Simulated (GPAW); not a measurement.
# Calculated records

Some values are withheld and marked by numbers in brackets.

```cif
data_napd5
_symmetry_space_group_name_H-M 'P 1'
_symmetry_Int_Tables_number 1
_cell_length_a 3.8900
_cell_length_b 2.7506
_cell_length_c 26.7038
_cell_angle_alpha 90.000
_cell_angle_beta 90.000
_cell_angle_gamma 90.000
_cell_volume 285.73
loop_
_atom_site_label
_atom_site_type_symbol
_atom_site_fract_x
_atom_site_fract_y
_atom_site_fract_z
_atom_site_occupancy
Pd1 Pd 0.00000 0.00000 0.33703 1
Pd2 Pd 0.50000 0.50000 0.38853 1
Pd3 Pd 0.00000 0.00000 0.44004 1
Pd4 Pd 0.50000 0.50000 0.49608 1
Pd5 Pd 0.00000 0.00000 0.54448 1
Na6 Na 0.00000 0.00000 0.64591 1
_calc_subject 'Na/Pd(110) in an electric field'
_calc_method 'GPAW, PAW setups; slab in vacuum (and 2 further levels or steps)'
_calc_program 'GPAW 26.7.0'
_calc_settings_of_one_run 'mode pw, cutoff 400 eV, PBE, k mesh (8, 11), fermi-dirac smearing, smearing width 0.1 eV, nbands 160, dipole on, probe 6.8 Å'
_calc_cost '10 runs, 2.8 h in all on 1 thread of Arm Neoverse V2, shared host (the runs of this entry)'
_calc_notes 'The in-plane lattice was kept as typed, which isn’t the functional’s own and leaves some strain; spin-orbit coupling and temperature are left out.'
_calc_work_function_upper_and_lower_face '3.046 and 4.766 eV'
_calc_dipole_along_the_normal '0.102 e Å'
_calc_induced_dipole_per_field '[1]'
_calc_out_of_plane_polarisability_per_area_alpha_eps_0_a '12.0 Å'
```

Fill in the bracketed values.

[1] induced dipole per field (Na/Pd(110)): 0.712 e Å per V/Å. The field induces 0.712 e Å per V/Å, a polarisable thickness α/(ε0 A) of 12.0 Å beside 8.25 Å between the outermost nuclei. A perfect conductor would give the distance between its two image planes; a dielectric of thickness t gives t(1 - 1/ε).

[Logs are printed without paths, hosts, clocks, repeated set-up lines and the standing remarks that a program may print on its own settings, such as how far it seeks lower states.]

[Hosts, paths, dates, database ids (printed as entryN), source tags and the programs' standing remarks are cut or masked in the printed files.]
